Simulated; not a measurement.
# Thickness series of a ZrB2/Be2C/TiC junction, part 5 of 6

Aim: the conductance of ZrB2/Be2C/TiC junctions as the barrier thickens. The lower electrode is ZrB2 AlB2(0001), the upper one TiC rock salt(111); the barrier is Be2C fluorite(111) (whole trilayers). In the first transport cell, after relaxation, the nearest pair of electrode and barrier is B–C at 1.84 Å, along the normal, at the lower face and C–Be at 1.81 Å, along the normal, at the upper one. All share a net of side 3.18 Å, which strains the lower electrode by +0.0 %, the upper one by +3.9 % and the barrier by +3.9 %, against typed lattice constants near PBE's. The first steps treat the bulk electrodes alone.

PBE DFT, plane waves, PAW files (the session's first sound run).

So far, transmission at the Fermi level (a spin, zone mean): step 5 (T(E) of the junction) 0.0188; step 6 (conductance on a fine mesh, atomic planes in the barrier 6, gap between the …) 0.0280; step 7 (conductance, 47 atoms) 0.0242. Also channels of the lower lead: step 5 0.340; step 7 0.288.

## (8) Conductance on a fine mesh, atomic planes in the barrier 12, gap between the electrodes 12.31 Å

Level of this step: PBE DFT, plane waves, PAW files; ballistic transmission by layer matching between semi-infinite leads.

System of this step: ZrB2/Be2C/TiC. The cell holds 50 atoms: 16 B, 7 Zr, 8 Be, 12 C and 7 Ti. Cell: a = 3.180 Å, b = 3.180 Å, c = 67.727 Å, α = 90.0°, β = 90.0°, γ = 120.0°. Regions: left electrode, 23 atoms (16 B and 7 Zr); barrier, 12 atoms (8 Be and 4 C); right electrode, 15 atoms (8 C and 7 Ti). Vacuum lies along c.

Barrier layers are added or taken out in the middle, and the relaxed faces stay.

input.yaml

```yaml
crystal:
  lattice:
    - [3.18, 0.0, 0.0]
    - [-1.59, 2.753960784, 0.0]
    - [0.0, 0.0, 67.7269521328]
  atoms:
    - { symbol: B, position: [0.33333333, 0.66666667, 0.1033561939] }
    - { symbol: B, position: [0.66666667, 0.33333333, 0.1033561939] }
    - { symbol: Zr, position: [0.0, 0.0, 0.1294748303] }
    - { symbol: B, position: [0.33333333, 0.66666667, 0.1555934667] }
    - { symbol: B, position: [0.66666667, 0.33333333, 0.1555934667] }
    - { symbol: Zr, position: [0.0, 0.0, 0.181712103] }
    - { symbol: B, position: [0.33333333, 0.66666667, 0.2078307394] }
    - { symbol: B, position: [0.66666667, 0.33333333, 0.2078307394] }
    - { symbol: Zr, position: [0.0, 0.0, 0.2339493757] }
    - { symbol: B, position: [0.33333333, 0.66666667, 0.2600680121] }
    - { symbol: B, position: [0.66666667, 0.33333333, 0.2600680121] }
    - { symbol: Zr, position: [0.0, 0.0, 0.2861866485] }
    - { symbol: B, position: [0.33333333, 0.66666667, 0.3123052848] }
    - { symbol: B, position: [0.66666667, 0.33333333, 0.3123052848] }
    - { symbol: Zr, position: [0.0, 0.0, 0.3384239212] }
    - { symbol: B, position: [0.33333333, 0.66666667, 0.3645425576] }
    - { symbol: B, position: [0.66666667, 0.33333333, 0.3645425576] }
    - { symbol: Zr, position: [0.0, 0.0, 0.3906611939] }
    - { symbol: B, position: [0.33333333, 0.66666667, 0.4167798303] }
    - { symbol: B, position: [0.66666667, 0.33333333, 0.4167798303] }
    - { symbol: Zr, position: [0.0, 0.0, 0.4428984666] }
    - { symbol: B, position: [0.33333333, 0.66666667, 0.4710258429] }
    - { symbol: B, position: [0.66666667, 0.33333333, 0.4652837618] }
    - { symbol: Be, position: [0.0, 0.0, 0.4896369281] }
    - { symbol: C, position: [0.33333333, 0.66666667, 0.4981651936] }
    - { symbol: Be, position: [0.66666667, 0.33333333, 0.5087119831] }
    - { symbol: Be, position: [0.33333333, 0.66666667, 0.5281313962] }
    - { symbol: C, position: [0.66666667, 0.33333333, 0.5352156252] }
    - { symbol: Be, position: [0.0, 0.0, 0.5462440806] }
    - { symbol: Be, position: [0.66666667, 0.33333333, 0.5662568213] }
    - { symbol: C, position: [0.0, 0.0, 0.5733410503] }
    - { symbol: Be, position: [0.33333333, 0.66666667, 0.5843695057] }
    - { symbol: Be, position: [0.0, 0.0, 0.6043822464] }
    - { symbol: C, position: [0.33333333, 0.66666667, 0.6106438264] }
    - { symbol: Be, position: [0.66666667, 0.33333333, 0.6231886297] }
    - { symbol: C, position: [0.66666667, 0.33333333, 0.649900769] }
    - { symbol: Ti, position: [0.0, 0.0, 0.6618427226] }
    - { symbol: C, position: [0.33333333, 0.66666667, 0.6799043444] }
    - { symbol: Ti, position: [0.66666667, 0.33333333, 0.6979659662] }
    - { symbol: C, position: [0.0, 0.0, 0.716027588] }
    - { symbol: Ti, position: [0.33333333, 0.66666667, 0.7340892098] }
    - { symbol: C, position: [0.66666667, 0.33333333, 0.7521508317] }
    - { symbol: Ti, position: [0.0, 0.0, 0.7702124535] }
    - { symbol: C, position: [0.33333333, 0.66666667, 0.7882740753] }
    - { symbol: Ti, position: [0.66666667, 0.33333333, 0.8063356971] }
    - { symbol: C, position: [0.0, 0.0, 0.8243973189] }
    - { symbol: Ti, position: [0.33333333, 0.66666667, 0.8424589407] }
    - { symbol: C, position: [0.66666667, 0.33333333, 0.8605205625] }
    - { symbol: Ti, position: [0.0, 0.0, 0.8785821843] }
    - { symbol: C, position: [0.33333333, 0.66666667, 0.8966438061] }
kpoints:
  mp_grid: { grid: [12, 12, 1] }
scf:
  occupations: { method: fermi_dirac, width: 0.1 }
  max_iter: 150
hamiltonian:
  xc: pbe
output:
  transmission:
    kmesh: [30, 30]
    e_range: [-0.26, 0.27]
    de: 0.0375
    leads: [[9, 12], [42, 44]]
```

On the command line:

```bash
$ dft run input.yaml --threads 4 --pin off --max-ram 10240MiB --backend cpu --events-out ev --progress --plain --runs-dir out
```

Numbers of over 12 decimals in the logs are rounded to 6 here.

Output:

```text
[...]
Crystal: 50 atoms, lattice volume = 593.125 Å³
Basis set: ecut = 420 eV, 11651 PW (Γ)
Bands: 190, of which v1, the nominal top of the filled ones, is band 140 counted from 1 (139 counted from 0)
Symmetry: 6 space group operations
[...]
k-points: 19 of 144 (time reversal used)
[...]
channels       : 2.877778e-1 a spin
[...]
slowest decay  : 0.0196 /Å at (0.1000, 0.0667)
[...]
filled         : 2.3 meV over the level at which it is neutral
    channels       : 4.366667e-1 a spin
[...]
slowest decay  : 0.0065 /Å at (0.3000, 0.1000)
  junction   : crystal 0 to crystal 1, 20.97 to 52.08 Å
    transmission   : 1.495884e-2 a spin
[...]
resistance     : 7.6514e-2 Ω µm² beyond half of each lead's own
[key lines of the parts left out:]
SCF converged after 11 iterations
Free energy (F): -53055.752063 eV
Fermi energy:    9.500891 eV
```

Wall time 2.9 min (4 threads of Arm Neoverse V2, shared host); peak memory 3.4 GiB; 11 min of CPU time.

One spin. The transmission, zone mean by energy, zero at the Fermi level:

| energy (eV) | transmission, zone mean |
| --- | --- |
| -0.260 | 0.0155 |
| -0.223 | 0.0190 |
| -0.185 | 0.0152 |
| -0.147 | 0.0133 |
| -0.110 | 0.0197 |
| -0.072 | 0.0131 |
| -0.035 | 0.0134 |
| 0.003 | 0.0150 |
| 0.040 | 0.0140 |
| 0.077 | 0.0163 |
| 0.115 | 0.0164 |
| 0.152 | 0.0176 |
| 0.190 | 0.0156 |
| 0.228 | 0.0187 |
| 0.265 | 0.00739 |

G = 1.3e13 S/m² (1/G = 0.0797 Ω µm²), 0.62 times the step before of this kind, a change inside the error estimates. The largest error estimate is 195 %, from the leads' potential steps. In the worse lead the potential repeats within 61 meV, which the program flags as too much for a lead, so G carries that doubt.

## (9) Conductance, atomic planes in the barrier 15, gap between the electrodes 14.89 Å

System of this step: ZrB2/Be2C/TiC. The cell holds 53 atoms: 16 B, 7 Zr, 10 Be, 13 C and 7 Ti. Cell: a = 3.180 Å, b = 3.180 Å, c = 70.309 Å, α = 90.0°, β = 90.0°, γ = 120.0°. Regions: left electrode, 23 atoms (16 B and 7 Zr); barrier, 15 atoms (10 Be and 5 C); right electrode, 15 atoms (8 C and 7 Ti). Vacuum lies along c.

Barrier layers are added or taken out in the middle, and the relaxed faces stay.

input.yaml

```yaml
crystal:
  lattice:
    - [3.18, 0.0, 0.0]
    - [-1.59, 2.753960784, 0.0]
    - [0.0, 0.0, 70.3090709735]
  atoms:
    - { symbol: B, position: [0.33333333, 0.66666667, 0.099560411] }
    - { symbol: B, position: [0.66666667, 0.33333333, 0.099560411] }
    - { symbol: Zr, position: [0.0, 0.0, 0.1247198336] }
    - { symbol: B, position: [0.33333333, 0.66666667, 0.1498792563] }
    - { symbol: B, position: [0.66666667, 0.33333333, 0.1498792563] }
    - { symbol: Zr, position: [0.0, 0.0, 0.175038679] }
    - { symbol: B, position: [0.33333333, 0.66666667, 0.2001981017] }
    - { symbol: B, position: [0.66666667, 0.33333333, 0.2001981017] }
    - { symbol: Zr, position: [0.0, 0.0, 0.2253575243] }
    - { symbol: B, position: [0.33333333, 0.66666667, 0.250516947] }
    - { symbol: B, position: [0.66666667, 0.33333333, 0.250516947] }
    - { symbol: Zr, position: [0.0, 0.0, 0.2756763697] }
    - { symbol: B, position: [0.33333333, 0.66666667, 0.3008357924] }
    - { symbol: B, position: [0.66666667, 0.33333333, 0.3008357924] }
    - { symbol: Zr, position: [0.0, 0.0, 0.325995215] }
    - { symbol: B, position: [0.33333333, 0.66666667, 0.3511546377] }
    - { symbol: B, position: [0.66666667, 0.33333333, 0.3511546377] }
    - { symbol: Zr, position: [0.0, 0.0, 0.3763140604] }
    - { symbol: B, position: [0.33333333, 0.66666667, 0.4014734831] }
    - { symbol: B, position: [0.66666667, 0.33333333, 0.4014734831] }
    - { symbol: Zr, position: [0.0, 0.0, 0.4266329057] }
    - { symbol: B, position: [0.33333333, 0.66666667, 0.4537272968] }
    - { symbol: B, position: [0.66666667, 0.33333333, 0.4481960952] }
    - { symbol: Be, position: [0.0, 0.0, 0.4716548851] }
    - { symbol: C, position: [0.33333333, 0.66666667, 0.4798699478] }
    - { symbol: Be, position: [0.66666667, 0.33333333, 0.4900294038] }
    - { symbol: Be, position: [0.33333333, 0.66666667, 0.5087356339] }
    - { symbol: C, position: [0.66666667, 0.33333333, 0.5155596928] }
    - { symbol: Be, position: [0.0, 0.0, 0.5261831252] }
    - { symbol: Be, position: [0.66666667, 0.33333333, 0.5454608929] }
    - { symbol: C, position: [0.0, 0.0, 0.5522849518] }
    - { symbol: Be, position: [0.33333333, 0.66666667, 0.5629083842] }
    - { symbol: Be, position: [0.0, 0.0, 0.5821861518] }
    - { symbol: C, position: [0.33333333, 0.66666667, 0.5890102108] }
    - { symbol: Be, position: [0.66666667, 0.33333333, 0.5996336432] }
    - { symbol: Be, position: [0.33333333, 0.66666667, 0.6189114108] }
    - { symbol: C, position: [0.66666667, 0.33333333, 0.6249430327] }
    - { symbol: Be, position: [0.0, 0.0, 0.6370271248] }
    - { symbol: C, position: [0.0, 0.0, 0.662758254] }
    - { symbol: Ti, position: [0.33333333, 0.66666667, 0.6742616362] }
    - { symbol: C, position: [0.66666667, 0.33333333, 0.6916599403] }
    - { symbol: Ti, position: [0.0, 0.0, 0.7090582444] }
    - { symbol: C, position: [0.33333333, 0.66666667, 0.7264565484] }
    - { symbol: Ti, position: [0.66666667, 0.33333333, 0.7438548525] }
    - { symbol: C, position: [0.0, 0.0, 0.7612531565] }
    - { symbol: Ti, position: [0.33333333, 0.66666667, 0.7786514606] }
    - { symbol: C, position: [0.66666667, 0.33333333, 0.7960497647] }
    - { symbol: Ti, position: [0.0, 0.0, 0.8134480687] }
    - { symbol: C, position: [0.33333333, 0.66666667, 0.8308463728] }
    - { symbol: Ti, position: [0.66666667, 0.33333333, 0.8482446769] }
    - { symbol: C, position: [0.0, 0.0, 0.8656429809] }
    - { symbol: Ti, position: [0.33333333, 0.66666667, 0.883041285] }
    - { symbol: C, position: [0.66666667, 0.33333333, 0.900439589] }
kpoints:
  mp_grid: { grid: [12, 12, 1] }
scf:
  occupations: { method: fermi_dirac, width: 0.1 }
  max_iter: 150
hamiltonian:
  xc: pbe
output:
  transmission:
    kmesh: [30, 30]
    e_range: [-0.26, 0.27]
    de: 0.0375
    leads: [[9, 12], [45, 47]]
```

Output:

```text
[...]
Crystal: 53 atoms, lattice volume = 615.738 Å³
Basis set: ecut = 420 eV, 12115 PW (Γ)
Bands: 197, of which v1, the nominal top of the filled ones, is band 144 counted from 1 (143 counted from 0)
Symmetry: 6 space group operations
[...]
k-points: 19 of 144 (time reversal used)
[...]
channels       : 2.877778e-1 a spin
[...]
slowest decay  : 0.0190 /Å at (0.1000, 0.0667)
[...]
filled         : 2.3 meV over the level at which it is neutral
    channels       : 4.366667e-1 a spin
[...]
slowest decay  : 0.0064 /Å at (0.3000, 0.1000)
  junction   : crystal 0 to crystal 1, 20.97 to 54.66 Å
    transmission   : 6.867392e-3 a spin
[...]
resistance     : 1.6080e-1 Ω µm² beyond half of each lead's own
[key lines of the parts left out:]
SCF converged after 12 iterations
Free energy (F): -53492.702309 eV
Fermi energy:    9.470040 eV
```

Run time: 3.3 min. Hardware: 4 threads; peak memory 3.6 GiB.

G = 6.1e12 S/m² (1/G = 0.164 Ω µm²), 0.49 times the step before of this kind, a change inside the error estimates. The largest error estimate is 169 %, from the leads' potential steps. In the worse lead the potential repeats within 61 meV, which the program flags as too much for a lead, so G carries that doubt.

## (10) Conductance, atomic planes in the barrier 18, gap between the electrodes 17.47 Å

System of this step: ZrB2/Be2C/TiC. The cell holds 56 atoms: 16 B, 7 Zr, 12 Be, 14 C and 7 Ti. Cell: a = 3.180 Å, b = 3.180 Å, c = 72.891 Å, α = 90.0°, β = 90.0°, γ = 120.0°. Regions: left electrode, 23 atoms (16 B and 7 Zr); barrier, 18 atoms (12 Be and 6 C); right electrode, 15 atoms (8 C and 7 Ti). Vacuum lies along c.

Barrier layers are added or taken out in the middle, and the relaxed faces stay.

input.yaml

```yaml
crystal:
  lattice:
    - [3.18, 0.0, 0.0]
    - [-1.59, 2.753960784, 0.0]
    - [0.0, 0.0, 72.8911898143]
  atoms:
    - { symbol: B, position: [0.33333333, 0.66666667, 0.0960335538] }
    - { symbol: B, position: [0.66666667, 0.33333333, 0.0960335538] }
    - { symbol: Zr, position: [0.0, 0.0, 0.1203017217] }
    - { symbol: B, position: [0.33333333, 0.66666667, 0.1445698897] }
    - { symbol: B, position: [0.66666667, 0.33333333, 0.1445698897] }
    - { symbol: Zr, position: [0.0, 0.0, 0.1688380576] }
    - { symbol: B, position: [0.33333333, 0.66666667, 0.1931062255] }
    - { symbol: B, position: [0.66666667, 0.33333333, 0.1931062255] }
    - { symbol: Zr, position: [0.0, 0.0, 0.2173743934] }
    - { symbol: B, position: [0.33333333, 0.66666667, 0.2416425614] }
    - { symbol: B, position: [0.66666667, 0.33333333, 0.2416425614] }
    - { symbol: Zr, position: [0.0, 0.0, 0.2659107293] }
    - { symbol: B, position: [0.33333333, 0.66666667, 0.2901788972] }
    - { symbol: B, position: [0.66666667, 0.33333333, 0.2901788972] }
    - { symbol: Zr, position: [0.0, 0.0, 0.3144470651] }
    - { symbol: B, position: [0.33333333, 0.66666667, 0.3387152331] }
    - { symbol: B, position: [0.66666667, 0.33333333, 0.3387152331] }
    - { symbol: Zr, position: [0.0, 0.0, 0.362983401] }
    - { symbol: B, position: [0.33333333, 0.66666667, 0.3872515689] }
    - { symbol: B, position: [0.66666667, 0.33333333, 0.3872515689] }
    - { symbol: Zr, position: [0.0, 0.0, 0.4115197368] }
    - { symbol: B, position: [0.33333333, 0.66666667, 0.4376543283] }
    - { symbol: B, position: [0.66666667, 0.33333333, 0.4323190655] }
    - { symbol: Be, position: [0.0, 0.0, 0.4549468445] }
    - { symbol: C, position: [0.33333333, 0.66666667, 0.4628708944] }
    - { symbol: Be, position: [0.66666667, 0.33333333, 0.4726704588] }
    - { symbol: Be, position: [0.33333333, 0.66666667, 0.4907140339] }
    - { symbol: C, position: [0.66666667, 0.33333333, 0.4972963553] }
    - { symbol: Be, position: [0.0, 0.0, 0.5075434602] }
    - { symbol: Be, position: [0.66666667, 0.33333333, 0.5261383266] }
    - { symbol: C, position: [0.0, 0.0, 0.532720648] }
    - { symbol: Be, position: [0.33333333, 0.66666667, 0.5429677529] }
    - { symbol: Be, position: [0.0, 0.0, 0.5615626192] }
    - { symbol: C, position: [0.33333333, 0.66666667, 0.5681449407] }
    - { symbol: Be, position: [0.66666667, 0.33333333, 0.5783920455] }
    - { symbol: Be, position: [0.33333333, 0.66666667, 0.5969869119] }
    - { symbol: C, position: [0.66666667, 0.33333333, 0.6035692333] }
    - { symbol: Be, position: [0.0, 0.0, 0.6138163382] }
    - { symbol: Be, position: [0.66666667, 0.33333333, 0.6324112045] }
    - { symbol: C, position: [0.0, 0.0, 0.6382291605] }
    - { symbol: Be, position: [0.33333333, 0.66666667, 0.6498851822] }
    - { symbol: C, position: [0.33333333, 0.66666667, 0.6747048043] }
    - { symbol: Ti, position: [0.66666667, 0.33333333, 0.6858006874] }
    - { symbol: C, position: [0.0, 0.0, 0.7025826688] }
    - { symbol: Ti, position: [0.33333333, 0.66666667, 0.7193646503] }
    - { symbol: C, position: [0.66666667, 0.33333333, 0.7361466317] }
    - { symbol: Ti, position: [0.0, 0.0, 0.7529286132] }
    - { symbol: C, position: [0.33333333, 0.66666667, 0.7697105946] }
    - { symbol: Ti, position: [0.66666667, 0.33333333, 0.7864925761] }
    - { symbol: C, position: [0.0, 0.0, 0.8032745575] }
    - { symbol: Ti, position: [0.33333333, 0.66666667, 0.8200565389] }
    - { symbol: C, position: [0.66666667, 0.33333333, 0.8368385204] }
    - { symbol: Ti, position: [0.0, 0.0, 0.8536205018] }
    - { symbol: C, position: [0.33333333, 0.66666667, 0.8704024833] }
    - { symbol: Ti, position: [0.66666667, 0.33333333, 0.8871844647] }
    - { symbol: C, position: [0.0, 0.0, 0.9039664462] }
kpoints:
  mp_grid: { grid: [12, 12, 1] }
scf:
  occupations: { method: fermi_dirac, width: 0.1 }
  max_iter: 150
hamiltonian:
  xc: pbe
output:
  transmission:
    kmesh: [30, 30]
    e_range: [-0.26, 0.27]
    de: 0.0375
    leads: [[9, 12], [48, 50]]
```

Output:

```text
[...]
Crystal: 56 atoms, lattice volume = 638.352 Å³
Basis set: ecut = 420 eV, 12555 PW (Γ)
Bands: 204, of which v1, the nominal top of the filled ones, is band 148 counted from 1 (147 counted from 0)
Symmetry: 6 space group operations
[...]
k-points: 19 of 144 (time reversal used)
[...]
channels       : 2.877778e-1 a spin
[...]
slowest decay  : 0.0187 /Å at (0.1000, 0.0667)
[...]
filled         : 2.4 meV over the level at which it is neutral
    channels       : 4.366667e-1 a spin
[...]
slowest decay  : 0.0064 /Å at (0.3000, 0.1000)
  junction   : crystal 0 to crystal 1, 20.97 to 57.25 Å
    transmission   : 3.004789e-3 a spin
[...]
resistance     : 3.5084e-1 Ω µm² beyond half of each lead's own
[key lines of the parts left out:]
SCF converged after 12 iterations
Free energy (F): -53929.658272 eV
Fermi energy:    9.443585 eV
```

Wall time 4.1 min (4 threads); peak memory 3.8 GiB; 15 min of CPU time.

G = 2.8e12 S/m² (1/G = 0.354 Ω µm²), 0.46 times the step before of this kind, a change inside the error estimates. The largest error estimate is 164 %, from the leads' potential steps. In the worse lead the potential repeats within 61 meV, which the program flags as too much for a lead, so G carries that doubt.

## (11) The series together

Times are for 4 threads of Arm Neoverse V2, shared host. The runs compared:

| no. | gap between the electrodes (Å) | junction conductance (S/m²) | resistance-area product beyond the leads (Ω um²) | time | memory (GiB) |
| --- | --- | --- | --- | --- | --- |
| 1 | 7.14 | 2.40e13 | 0.03842 | 2.4 min | 3.0 |
| 2 | 9.73 | 2.02e13 | 0.04641 | 2.6 min | 3.2 |
| 3 | 12.31 | 1.25e13 | 0.07651 | 2.9 min | 3.4 |
| 4 | 14.89 | 6.10e12 | 0.1608 | 3.3 min | 3.6 |
| 5 | 17.47 | 2.82e12 | 0.3508 | 4.1 min | 3.8 |

The runs together. The transmission, zone mean by energy, zero at the Fermi level:

| energy (eV) | 7.14 | 9.73 | 12.31 | 14.89 | 17.47 |
| --- | --- | --- | --- | --- | --- |
| -0.260 | 0.0353 | 0.0251 | 0.0155 | 0.0112 | 0.00835 |
| -0.223 | 0.0359 | 0.0315 | 0.0190 | 0.0121 | 0.00797 |
| -0.185 | 0.0304 | 0.0306 | 0.0152 | 0.00884 | 0.00570 |
| -0.147 | 0.0370 | 0.0283 | 0.0133 | 0.00649 | 0.00392 |
| -0.110 | 0.0333 | 0.0260 | 0.0197 | 0.00762 | 0.00381 |
| -0.072 | 0.0302 | 0.0172 | 0.0131 | 0.00900 | 0.00651 |
| -0.035 | 0.0298 | 0.0268 | 0.0134 | 0.00657 | 0.00322 |
| 0.003 | 0.0280 | 0.0242 | 0.0150 | 0.00687 | 0.00300 |
| 0.040 | 0.0188 | 0.0194 | 0.0140 | 0.00682 | 0.00292 |
| 0.077 | 0.0242 | 0.0213 | 0.0163 | 0.00829 | 0.00365 |
| 0.115 | 0.0138 | 0.0155 | 0.0164 | 0.0178 | 0.00976 |
| 0.152 | 0.0132 | 0.0228 | 0.0176 | 0.0112 | 0.00628 |
| 0.190 | 0.00803 | 0.0149 | 0.0156 | 0.0100 | 0.00397 |
| 0.228 | 0.0107 | 0.0102 | 0.0187 | 0.0169 | 0.0104 |
| 0.265 | 0.00809 | 0.0166 | 0.00739 | 0.00748 | 0.00527 |

## (12) Decay with thickness

This step: Fit of the logarithm of the conductance against the barrier's thickness, from PBE DFT, plane waves, PAW files.

No new run: the logarithm is fitted against the thickness.

Numbers from this step:

| Item | Value |
| --- | --- |
| decay constant of the conductance | 0.21 Å⁻¹ |
| r.m.s. misfit of ln G | 0.18 |

From the end points alone, β = ln(2.4e+13 / 2.82e+12) / 10.33 Å = 2.14 / 10.33 Å = 0.21 Å⁻¹. One end point carries an error estimate of 783 %; a factor of 8.8 on it would move β by 0.21 Å⁻¹.

(Part 5 of 6 ends here.)

[Logs are printed without paths, hosts, clocks, repeated set-up lines and the standing remarks that a program may print on its own settings, such as how far it seeks lower states.]

[Hosts, paths, dates, database ids (printed as entryN), source tags and the programs' standing remarks are cut or masked in the printed files.]
